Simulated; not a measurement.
# SnCl2 (model cell, started as CdI2 type): following an unstable mode

Which phase does SnCl2 (model cell, started as CdI2 type) fall into along its unstable mode, and how much energy does it gain?

Main program and level: unnamed code; DFT PBEsol, scalar-relativistic, plane waves, PAW.

This is a report of a sequence of runs, with most program output left out.

The structure was built from a prototype and need not be the compound's stable phase.

## 1. The starting structure

It takes space group P-3m1 (No. 164, trigonal). Conventional cell: a = 4.204 Å, b = 4.204 Å, c = 6.187 Å, α = 90.00°, β = 90.00°, γ = 120.00°. Nearest to Sn lie 6 Cl at 2.85 Å. Nearest to Cl lie 3 Sn at 2.85 Å. Farther neighbours and most contacts between anions are not listed.

## 2. Phonons on a q mesh

The cell comes from relaxations at this level that are not shown. Stability and thermal properties need the whole zone. Linear response on a 3×3×2 q mesh gives force constants as far as a supercell of that size would, and the tensors from the zone-centre run are typed in so that the long-range dipole term is interpolated apart.

The input, input.yaml:

```yaml
crystal:
  lattice:
    - [4.2044724114, 0.0, 0.0]
    - [-2.1022362057, 3.6411799178, 0.0]
    - [0.0, 0.0, 6.1865968417]
  atoms:
    - { symbol: Sn, position: [0.0, 0.0, 0.0] }
    - { symbol: Cl, position: [0.3333333333, 0.6666666667, 0.2403134684] }
    - { symbol: Cl, position: [0.6666666667, 0.3333333333, 0.7596865316] }
kpoints:
  mp_grid: { grid: [9, 9, 4] }
hamiltonian:
  xc: pbesol
scf:
  occupations: { method: fixed }
output:
  eigenvalues: true
phonons:
  method: dfpt
  qmesh: [3, 3, 2]
  temperatures: { t_max: 1000, t_step: 50 }
  qpath:
    path:
      - [[0.0, 0.0, 0.0], [0.5, 0.0, 0.0], [0.33333333, 0.33333333, 0.0], [0.0, 0.0, 0.0], [0.0, 0.0, 0.5], [0.5, 0.0, 0.5], [0.33333333, 0.33333333, 0.5], [0.0, 0.0, 0.5]]
      - [[0.5, 0.0, 0.5], [0.5, 0.0, 0.0]]
      - [[0.33333333, 0.33333333, 0.5], [0.33333333, 0.33333333, 0.0]]
    npoints: 10
  non_analytic_term:
    high_frequency_dielectric_tensor: [[4.7, 0.0, 0.0], [0.0, 4.7, 0.0], [0.0, 0.0, 2.9756]]
    born_effective_charges:
      - { species: Sn, tensor: [[4.2091, 0.0, 0.0], [0.0, 4.2091, 0.0], [0.0, 0.0, 1.4577]] }
      - { species: Cl, tensor: [[-2.1045, 0.0, 0.0], [0.0, -2.1045, 0.0], [0.0, 0.0, -0.7288]] }
      - { species: Cl, tensor: [[-2.1045, 0.0, 0.0], [0.0, -2.1045, 0.0], [0.0, 0.0, -0.7288]] }
    source: "zone-centre run at this cell"
```

Run with:

```
$ dft run input.yaml --threads 4 --pin off --max-ram 7168MiB --backend cpu --events-out ev --progress --plain --runs-dir out
```

The job ended after 2.8 min (4 threads of Arm Neoverse V1, shared host; peak memory 1 GiB; 11 min of CPU time).

Numbers from this step:

```
gap on the k-mesh                                       : 2.037 eV
volume per atom                                         : 31.57 Å³
sum-rule residual before enforcement                    : 7.95e-5 eV/Å²
lowest frequency on the path                            : -89.86 cm⁻¹
point group                                             : -3m
highest frequency on the path or at a solved wavevector : 217.7 cm⁻¹
highest optical mode at the zone centre (no LO-TO term) : 182.3 cm⁻¹
lowest optical zone-centre mode                         : 57.17 cm⁻¹
lowest mode on the q mesh (acoustic modes at Γ apart)   : -73.51 cm⁻¹
```

Frequencies (cm⁻¹) solved at each irreducible wavevector; negative means imaginary. Frequencies by wavevector, by row:

```csv
q in reciprocal lattice units,star,mode 1,mode 2,mode 3,mode 4,mode 5,mode 6,mode 7,mode 8,mode 9
0 0 0,1,0,0,0,57.2,57.2,147.4,147.4,172.4,182.3
0 0 -0.5,1,9.2,9.2,16.8,61.9,61.9,146.2,146.2,170.7,204.9
0 0.3333 0,6,-31.3,21.9,43.5,69.7,73.6,136.4,154.7,172.5,201.5
0 0.3333 -0.5,6,-32,11.1,43.1,68.8,73.9,137.3,157.7,169.8,191.8
0.3333 0.3333 0,2,-73.5,53.4,73.8,73.8,98.4,98.4,156.9,156.9,185.2
0.3333 0.3333 -0.5,2,-68.2,55.1,76.5,76.5,101.6,101.6,155.8,155.8,184
```

Interpolated from a 3×3×2 q mesh, with the LO-TO term (at Γ the limit along the path; where Γ stands inside the path, tables give the limit on arrival). Phonon branches along the path, in cm⁻¹:

```csv
point,branch 1,branch 2,branch 3,branch 4,branch 5,branch 6,branch 7,branch 8,branch 9
Γ,0,0,0,57,147,147,172,182,218
halfway,27,31,46,58,101,137,165,170,208
M,-87,-42,52,55,83,140,145,183,192
halfway,-80,52,54,67,82,122,147,174,188
K,-74,53,74,74,98,98,157,157,185
halfway,26,36,62,67,94,121,162,170,203
Γ,0,0,0,57,147,147,172,182,218
halfway,7,7,12,60,60,147,147,172,204
A,9,9,17,62,62,146,146,171,205
halfway,30,33,42,58,102,137,159,174,185
L,-90,-42,55,56,83,140,147,177,194
halfway,-79,54,56,68,83,125,149,170,189
H,-68,55,76,76,102,102,156,156,184
halfway,28,35,63,66,98,119,163,174,183
A,9,9,17,62,62,146,146,171,205
jump to L,-90,-42,55,56,83,140,147,177,194
halfway,-88,-42,54,55,83,140,146,180,193
M,-87,-42,52,55,83,140,145,183,192
jump to H,-68,55,76,76,102,102,156,156,184
halfway,-71,54,75,75,100,100,156,156,185
K,-74,53,74,74,98,98,157,157,185
```

Symmetry leaves 6 wavevectors to solve. The lowest mode among them, the acoustic zeros apart, lies at q = (0.333, 0.333, 0) and is imaginary, 73.5i cm⁻¹, so the energy falls along it. Between them the interpolated path dips to 90i cm⁻¹.

## 3. The mode frozen in, largest atomic shift 0 Å

The mode followed lies at q = (0.333, 0.333, 0) with frequency 73.5i cm⁻¹, the softest among the wavevectors solved. At small amplitude the distorted cell has space group no. 147 by a symmetry search on the positions. The undistorted cell that holds it gives the zero of energy on the same k mesh.

System of this step: SnCl2 (model cell, started as CdI2 type). The structure is trigonal, space group P-3m1 (No. 164). Conventional cell: a = 4.204 Å, b = 4.204 Å, c = 6.187 Å, α = 90.00°, β = 90.00°, γ = 120.00°. Nearest to Sn lie 6 Cl at 2.85 Å. Nearest to Cl lie 3 Sn at 2.85 Å. Farther neighbours and most contacts between anions are not listed.

The input, input.yaml:

```yaml
crystal:
  lattice:
    - [0.0, 0.0, -6.1865968417]
    - [0.0, -7.2823598356, 0.0]
    - [-6.3067086171, -3.6411799178, 0.0]
  atoms:
    - { symbol: Sn, position: [0.0, 0.0, 0.0] }
    - { symbol: Sn, position: [0.0, 0.6666666667, 0.6666666667] }
    - { symbol: Sn, position: [0.0, 0.3333333333, 0.3333333333] }
    - { symbol: Cl, position: [0.7596865316, 0.3333333333, 0.6666666667] }
    - { symbol: Cl, position: [0.7596865316, 0.0, 0.3333333333] }
    - { symbol: Cl, position: [0.7596865316, 0.6666666667, 0.0] }
    - { symbol: Cl, position: [0.2403134684, 0.6666666667, 0.3333333333] }
    - { symbol: Cl, position: [0.2403134684, 0.3333333333, 0.0] }
    - { symbol: Cl, position: [0.2403134684, 0.0, 0.6666666667] }
kpoints:
  mp_grid: { grid: [4, 6, 6] }
hamiltonian:
  xc: pbesol
scf:
  occupations: { method: gaussian, width: 0.02 }
output:
  forces: true
  stress: true
  eigenvalues: true
```

Elapsed: 6 s, on 4 threads; peak memory 0.79 GiB; 22 s of CPU time.

Numbers from this step:

```
pressure                         : 0.003940 GPa
energy from the undistorted cell : 0 meV/atom
```

At this level the gap is 2.04 eV on the k-mesh of the self-consistent run, which can miss the band edges.

## 4. The mode frozen in, largest atomic shift 0.32 Å

The atoms are moved along the unstable eigenvector, the largest shift by 0.32 Å, with the cell fixed.

The input, input.yaml:

```yaml
crystal:
  lattice:
    - [0.0, 0.0, -6.1865968417]
    - [0.0, -7.2823598356, 0.0]
    - [-6.3067086171, -3.6411799178, 0.0]
  atoms:
    - { symbol: Sn, position: [-0.0057334317, 1.453e-07, -1.453e-07] }
    - { symbol: Sn, position: [0.0057334317, 0.6666665214, 0.666666812] }
    - { symbol: Sn, position: [0.0, 0.3333333333, 0.3333333333] }
    - { symbol: Cl, position: [0.7596865303, 0.3840714649, 0.6412974249] }
    - { symbol: Cl, position: [0.7596865329, -0.0253692418, 0.3840714649] }
    - { symbol: Cl, position: [0.7596865316, 0.6412968566, -0.0253698101] }
    - { symbol: Cl, position: [0.2403134671, 0.6920359084, 0.2825952018] }
    - { symbol: Cl, position: [0.2403134697, 0.2825952018, 0.0253692418] }
    - { symbol: Cl, position: [0.2403134684, 0.0253698101, 0.6920364768] }
kpoints:
  mp_grid: { grid: [4, 6, 6] }
hamiltonian:
  xc: pbesol
scf:
  occupations: { method: gaussian, width: 0.02 }
output:
  forces: true
  stress: true
  eigenvalues: true
```

Wall time 7.1 s (4 threads); peak memory 0.84 GiB; 27 s of CPU time.

Numbers from this step:

```yaml
pressure: 0.3388 GPa
gap_on_the_k_mesh: 2.372 eV
energy_from_the_undistorted_cell: -13.41 meV/atom
```

The energy, extrapolated to zero smearing, is -13.41 meV/atom against the undistorted cell.

The run ends at a pressure of 0.34 GPa, with forces up to 0.27 eV/Å.

## 5. Energy along the mode, all amplitudes (two of the runs are shown above)

An imaginary frequency means negative curvature, so the energy should fall and then rise again as anharmonic terms take over.

This step gave:

* depth at the lowest point sampled: 13.41 meV/atom
* largest atomic shift at that point: 0.32 Å

Energy from the parent against largest atomic shift:

```csv
largest atomic shift (Å),energy from the parent (meV/atom)
0.000,0
0.040,-0.378
0.080,-1.48
0.140,-4.22
0.220,-8.90
0.320,-13.4
0.450,-9.40
0.600,22.9
```

Displacement at unit largest shift by atom:

```csv
atom,x (Å),y (Å),z (Å),size
Sn1,0.00,0.00,0.11,0.11
Sn2,0.00,0.00,-0.11,0.11
Sn3,0.00,0.00,0.00,0.00
Cl4,0.50,-0.87,0.00,1.00
Cl5,-1.00,0.00,0.00,1.00
Cl6,0.50,0.87,0.00,1.00
Cl7,1.00,0.00,0.00,1.00
Cl8,-0.50,0.87,0.00,1.00
Cl9,-0.50,-0.87,0.00,1.00
```

The lowest of the steps tried is at 0.32 Å, 13.4 meV/atom below the parent; the bottom of the well need not coincide with a step.

## 6. Relaxing from the distorted cell

Starting from the lowest point found, all atoms and the cell are let go, so that strain and other modes of the same symmetry can join in.

input.yaml, as its differences from that of step 4:

```diff
@@ -20,3 +20,3 @@
 scf:
-  occupations: { method: gaussian, width: 0.02 }
+  occupations: { method: fixed }
 output:
@@ -25 +25,6 @@
   eigenvalues: true
+relax:
+  adjacent_minimum: "off"
+  f_tol: 0.002
+  max_steps: 120
+  cell: { stress_tol: 0.03 }
```

The job ended after 2.3 min (4 threads; peak memory 0.88 GiB; 9 min of CPU time).

Step by step:

```csv
step,energy less that of the first step (eV),largest force component (eV/Å),pressure (GPa),volume (Å³)
1,0.0000,0.2742,0.34,284.14
2,-0.0842,0.1058,-0.14,290.64
3,-0.1034,0.1508,-0.41,289.54
4,-0.1172,0.0275,0.04,288.30
5,-0.1214,0.0056,-0.04,285.74
6,-0.1413,0.0288,-0.12,271.50
7,-0.1603,0.0904,0.08,258.91
8,-0.1716,0.1745,0.30,247.75
9,-0.1740,0.0986,0.01,250.80
10,-0.1846,0.0378,-0.04,245.72
11,-0.1848,0.0577,0.20,241.10
12,-0.1862,0.0129,-0.04,244.22
13,-0.1883,0.0330,0.11,237.63
14,-0.1886,0.0033,-0.01,239.65
15,-0.1887,0.0034,0.01,239.09
16,-0.1887,0.0006,0.00,239.10
17*,-0.1873,0.0011,0.00,239.10
```

Relaxation steps marked * repeat the geometry before them on a plane-wave basis chosen anew for their cell, so energy and pressure can jump there. Relaxation step 11 was tried and not accepted.

Forces are held to the 6 operations that the run works with; a distortion that breaks them can't arise in this run.

```csv
cell as run,before,after,change
a (Å),6.187,4.941,-20.1 %
b (Å),7.282,7.475,+2.6 %
c (Å),7.282,7.475,+2.6 %
volume (Å³/atom),31.57,26.57,-15.8 %
```

The atoms that moved most (Å, as changes of fractional coordinates times the final cell):

```csv
atom,dx,dy,dz,length
Sn1,0.000,0.000,0.506,0.506
Sn2,0.000,0.000,-0.506,0.506
Cl4,0.101,-0.203,0.048,0.232
Cl8,-0.101,0.203,-0.048,0.232
Cl7,0.226,-0.014,-0.048,0.232
Cl5,-0.226,0.014,0.048,0.232
Cl6,0.125,0.189,0.048,0.232
Cl9,-0.125,-0.189,-0.048,0.232
```

Final coordinates:

```xyz
9
Lattice="0.0000 0.0000 -4.9410 0.0000 -7.4751 0.0000 -6.4737 -3.7376 0.0000" Properties=species:S:1:pos:R:3 pbc="T T T"
Sn    0.0000    0.0000    0.5343
Sn   -4.3158   -7.4751   -0.5343
Sn   -2.1579   -3.7376    0.0000
Cl   -4.0504   -5.4707   -3.7051
Cl   -2.7125   -1.2321   -3.7051
Cl    0.2893   -4.5100   -3.7051
Cl   -1.6032   -6.2431   -1.2359
Cl   -0.2654   -2.0045   -1.2359
Cl   -4.6051   -2.9652   -1.2359
```

This step gave:

| Item | Value |
| --- | --- |
| pressure | -0.002410 GPa |
| gap on the k-mesh | 2.263 eV |
| volume per atom | 26.57 Å³ |

The distorted start has space group P-3; the relaxation ends in P-3.

## 7. Summary of results

- unstable mode of the parent: q = (0.333, 0.333, 0), 74i cm⁻¹
- depth at the lowest point sampled: 13.4 meV/atom
- largest atomic shift at that point: 0.32 Å
- space group reached (within 0.01 Å): P-3
- energy gained over the parent (first relaxation, on the mesh of the frozen mode): 34.2 meV/atom
- volume per atom, phase reached: 26.6 Å³
- gap on the k-mesh, phase reached: 2.26 eV

In words: Along this mode the structure falls into P-3, 34.2 meV/atom below the parent. At the parent's cell the well is 13.41 meV/atom deep on the steps tried, with its lowest point at a shift of 0.32 Å. Relaxing atoms and cell changes the gain by +20.81 meV/atom against the lowest step (energies at zero smearing). Most of the total comes from this relaxation. The modes of the phase reached were not computed on this path. Of the 2 patterns followed to their end from this parent, this one reaches the lowest energy. Each path keeps the symmetry of its pattern, so a lower phase may lie along a pattern not tried. The program warns that the interpolation holds no quadrupole term, so branches close to Γ can be off in this crystal. The volume moved by more than a tenth on the k mesh of the start, so the energy gain is rough. Spin-orbit coupling is left out, which can matter for the heavy elements here. The starting cell was built on a prototype and not taken from a measurement, so the phase need not exist.

[Logs are printed without paths, hosts, clocks, repeated set-up lines and the standing remarks that a program may print on its own settings, such as how far it seeks lower states.]

[Hosts, paths, dates, database ids (printed as entryN), source tags and the programs' standing remarks are cut or masked in the printed files.]
